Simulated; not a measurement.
In doubt: masses and optical values from hybrid runs of this build are listed as unsure (in some of the runs), which bears on the screening that GW takes from such a start.

Ga2S3 (alpha (ferroelectric) quintuple layer), computed twice by G0W0.

The cell holds 5 atoms: 3 S and 2 Ga. Its edges and angles: a = 3.646 Å, b = 3.646 Å, c = 35.100 Å, α = 90.0°, β = 90.0°, γ = 120.0°. Vacuum lies along c.

```xyz
5
Lattice="3.6458 0.0000 0.0000 -1.8229 3.1574 0.0000 0.0000 0.0000 35.1000" Properties=species:S:1:pos:R:3
S     0.0000    0.0000   20.5257
Ga    0.0000    2.1049   19.4741
S     0.0000    2.1049   17.2575
Ga    1.8229    1.0525   15.7111
S     0.0000    0.0000   14.5743
```

The structure was relaxed with PBE. The runs that relaxed it are not among those shown.

The first (start HSE06, 6×6×1 mesh, 223 empty bands, screening to 39 eV, PAW set soft_1 files; 4 threads of Arm Neoverse V2, shared host) gave, on its mesh: starting gap 2.60 eV, G0W0 gap 3.47 eV, mean of 1 + 4πα/V (set by the cell height) 1.86, 5.5 min.

The second gave: starting gap 1.67 eV, G0W0 gap 3.02 eV, mean of 1 + 4πα/V (set by the cell height) 2.10, 4.2 min.

Q: What was changed in the input? Choose among start, files, mesh, bands and cutoff, frequency model or another key.

Changed: start from HSE06 to PBE and mesh from 6×6×1 to 9×9×1. A jump of this size in the start, with ε∞ moving the other way, marks another functional. Other changes could give like numbers; this is the one that was made.

Limits: not at the basis limit; coarse mesh for a sheet; no spin-orbit coupling.

[Paths, hosts, dates, memory and timing lines, banners, echoed tables and standing remarks are left out of the program output.]

[Logs are printed without paths, hosts, clocks, repeated set-up lines and the standing remarks that a program may print on its own settings, such as how far it seeks lower states.]

[Runs of the session that timed out or met a known fault of the program may be left out.]

[Cells called generated may have been cut or substituted from an entry of the Crystallography Open Database or the Materials Project.]

[Hosts, paths, dates, database ids (printed as entryN), source tags and the programs' standing remarks are cut or masked in the printed files.]
